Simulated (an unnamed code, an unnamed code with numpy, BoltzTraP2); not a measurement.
# HfC (invented, zincblende type): deformation potentials from strained cells, part 2 of 2

Wanted: volume and shear deformation potentials of HfC (invented, zincblende type), with elastic constants from the same runs. The cell was relaxed beforehand at this level; its volume lies 30.0 % under that of the starting entry.

unnamed code; DFT PBE, scalar-relativistic, plane waves, PAW.

So far. Step 6 (Strained cell: along z, +0.5 %): At this level the gap is 0.30 eV on the k-mesh of the self-consistent run, which can miss the band edges. Step 7 (Strained cell: along z, -0.5 %): The run ends at a pressure of 0.78 GPa.

## (9) Strained cell: shear along [111], -0.5 %

The same strain reversed: the difference of the two runs gives the linear term.

The cell differs from the one that the last finished run ended in (a 3.585 → 3.549 Å, b 3.585 → 3.549 Å, c 3.585 → 3.549 Å, α 59.3 → 60.7°, β 59.3 → 60.7°, γ 59.3 → 60.7°).

input.yaml reads:

```yaml
crystal:
  lattice:
    - [-0.0252209983, 2.5094893272, 2.5094893272]
    - [2.5094893272, -0.0252209983, 2.5094893272]
    - [2.5094893272, 2.5094893272, -0.0252209983]
  atoms:
    - { symbol: Hf, position: [0.0, 0.0, 0.0] }
    - { symbol: C, position: [0.75, 0.75, 0.75] }
kpoints:
  mp_grid: { grid: [10, 10, 10] }
hamiltonian:
  xc: pbe
scf:
  occupations: { method: gaussian, width: 0.01 }
  n_extra_bands: 6
output:
  forces: true
  stress: true
  eigenvalues: true
  eigenstates:
    kpoints:
      - [-0.250006029, 0.5, 0.249993971]
      - [0.5, -0.250006029, 0.249993971]
      - [-0.250006029, 0.249993971, 0.5]
      - [-0.250763553, 0.5, 0.249236447]
      - [0.5, -0.250763553, 0.249236447]
      - [-0.250763553, 0.249236447, 0.5]
      - [0.5, 0.249236447, -0.250763553]
      - [0.249236447, -0.250763553, 0.5]
      - [0.249236447, 0.5, -0.250763553]
  write_potential: true
  volumetric_format: npy
relax:
  adjacent_minimum: "off"
  f_tol: 0.002
  max_steps: 30
```

Launch:

```sh
dft run input.yaml --threads 2 --pin off --max-ram 5120MiB --backend cpu --events-out ev --progress --plain --runs-dir out
```

The job ended after 7.8 s (2 threads of Intel Xeon Platinum 8488C (Sapphire Rapids), shared host; peak memory 0.46 GiB; 15 s of CPU time).

From the run's Fermi level; bands 1 to 15 are filled. Levels at the listed points:

```
     k1       k2       k3  band 13 (eV)  band 14 (eV)  band 15 (eV)  band 16 (eV)  band 17 (eV)  band 18 (eV)
  -0.25      0.5     0.25        -2.964        -2.116       -0.1506        0.1389         3.371         4.919
    0.5    -0.25     0.25        -2.964        -2.116       -0.1506        0.1389         3.371         4.919
  -0.25     0.25      0.5        -2.964        -2.116       -0.1506        0.1389         3.371         4.919
-0.2508      0.5   0.2492        -2.964        -2.116       -0.1506        0.1389         3.371         4.919
    0.5  -0.2508   0.2492        -2.964        -2.116       -0.1506        0.1389         3.371         4.919
-0.2508   0.2492      0.5        -2.964        -2.116       -0.1506        0.1389         3.371         4.919
    0.5   0.2492  -0.2508        -2.964        -2.116       -0.1506        0.1389         3.371         4.919
 0.2492  -0.2508      0.5        -2.964        -2.116       -0.1506        0.1389         3.371         4.919
 0.2492      0.5  -0.2508        -2.964        -2.116       -0.1506        0.1389         3.371         4.919
```

The relaxation ends 0.7 meV an atom lower, with a largest force component of 3.4e-4 eV/Å.

## (10) Deformation potentials

Levels of different cells share no zero. Differences between bands need none; single edges are taken against the potential at the nuclei and a deep semicore band.

This step: DFT PBE, scalar-relativistic, plane waves, PAW (unnamed code with numpy post-processing).

Numbers from this step:

| Property | Result |
| --- | --- |
| bulk modulus | 155.6 GPa |
| conduction volume potential | 4.604 eV, from the deepest semicore band |
| valence volume potential | 3.127 eV, from the deepest semicore band |
| C11 | 170.9 GPa |
| C12 | 147.8 GPa |
| C44 | 59 GPa |
| volume deformation potential of the gap | 1.477 eV, dE_gap/dlnV |
| pressure coefficient of the gap | -9.5 meV/GPa |

Central differences at +-0.005; hydro per unit volume strain; trig: xy = yz = xz; mean over a degenerate set; potential at the nuclei: smooth potential under a Gaussian of 0.2 Å, mean over atoms; neither reference gives absolute potentials. Deformation, by row:

```
strain        band  point  kx (Å⁻¹)  ky (Å⁻¹)  kz (Å⁻¹)  dE/d(strain), from the electrostatic potential at the nuclei (eV)  the same from the deepest semicore band (eV)  lowest branch less the mean (eV)  highest branch less the mean (eV)
 hydro  conduction      W         0     0.623    -1.246                                                              4.432                                         4.604                                 -                                  -
 hydro     valence      W         0     0.621     1.246                                                              2.955                                         3.127                                 -                                  -
    zz  conduction      W         0     0.623    -1.246                                                              3.722                                         3.892                                 -                                  -
    zz  conduction      W         0    -1.246     0.623                                                              5.827                                         5.997                                 -                                  -
    zz     valence      W         0     0.621     1.246                                                              4.531                                         4.701                                 -                                  -
    zz     valence      W         0    -1.246     0.621                                                             -0.187                                        -0.017                                 -                                  -
    zz     valence      W     0.621    -1.246         0                                                               4.52                                         4.691                                 -                                  -
  trig  conduction      W         0     0.623    -1.246                                                             -0.019                                        -0.011                                 -                                  -
  trig     valence      W         0     0.621     1.246                                                              0.002                                          0.01                                 -                                  -
```

One per cent more volume, by uniform scaling, moves the gap of 0.29 eV by +15 meV.

## (11) Outcome

| Item | Value |
| --- | --- |
| bulk modulus | 155.6 GPa |
| conduction volume potential | 4.604 eV, from the deepest semicore band |
| valence volume potential | 3.127 eV, from the deepest semicore band |
| C11 | 170.9 GPa |
| C12 | 147.8 GPa |
| C44 | 59 GPa |
| volume deformation potential of the gap | 1.477 eV, dE_gap/dlnV |
| pressure coefficient of the gap | -9.5 meV/GPa |

In words: The gap changes by 1.48 eV per unit of uniform volume strain, and by -10 meV per GPa of hydrostatic pressure. Uniform shrinking of the cell narrows the gap. Differences between bands need no reference. Shifts of a single edge depend on the reference, and neither one used here is absolute. Spin–orbit coupling is left out, which can shift and split bands of the heavier elements. The structure was built on a prototype and is not known to exist; its stability against other structures was not tested.

[Launcher and loader lines and one remark on files are left out of these logs.]

[Logs are printed without paths, hosts, clocks, repeated set-up lines and the standing remarks that a program may print on its own settings, such as how far it seeks lower states.]

[Hosts, paths, dates, database ids (printed as entryN), source tags and the programs' standing remarks are cut or masked in the printed files.]
